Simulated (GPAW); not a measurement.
Computed results, one entry a study.

### 1T-CrSeTe monolayer: simulated STM images

The cell holds 3 atoms: 1 Te, 1 Cr and 1 Se. Its edges and angles: a = 3.552 Å, b = 3.552 Å, c = 17.195 Å, α = 90.0°, β = 90.0°, γ = 120.0°. Vacuum lies along c.

```
Te Cr Se
1.0
     3.55226    0.00000    0.00000
    -1.77613    3.07635    0.00000
     0.00000    0.00000   17.19540
Te Cr Se
1 1 1
Direct
  0.66667 0.33333 0.40709
  0.00000 0.00000 0.51446
  0.33333 0.66667 0.59291
```

```
method                              : GPAW, PAW setups; slab in vacuum (and 1 further level or step)
program                             : GPAW 26.7.0
settings of one run                 : mode pw, cutoff 400 eV, PBE, k mesh (9, 9), fermi-dirac smearing, smearing width 0.05 eV, nbands 160, dipole on, probe 4.8 Å, height 3 Å, vac 7 Å, STM (-1, 1) V, collinear spin, starting moments 0 3 0 μB
cost                                : 2 runs, 11 min in all on 1 thread of Arm Neoverse V2, shared host (the runs of this entry)
notes                               : The images are of Tersoff-Hamann type: an s-wave tip, no tip-sample forces, heights closer than in a microscope. The relaxation of atoms and cell ran in a fully periodic cell without the dipole layer, so the atoms of this polar layer felt a small spurious field. One magnetic start was tried; another order may lie lower. The layer’s cell and atoms come from the relaxation; spin-orbit coupling and temperature are left out.
work function, upper and lower face : 5.420 and 5.004 eV
dipole along the normal             : -0.0252 e Å
corrugation at -1 V                 : 0.544 Å
corrugation at 1 V                  : 0.269 Å
```

The corrugation at constant current is largest at -1 V, where the tip height varies by 0.54 Å over the cell. Negative sample bias images filled states, positive bias empty ones. The two faces differ by 0.42 eV, the step that the slab's dipole makes (e p/(ε0 A) gives 0.42 eV), so the dipole layer is needed.

[Logs are printed without paths, hosts, clocks, repeated set-up lines and the standing remarks that a program may print on its own settings, such as how far it seeks lower states.]

[Hosts, paths, dates, database ids (printed as entryN), source tags and the programs' standing remarks are cut or masked in the printed files.]
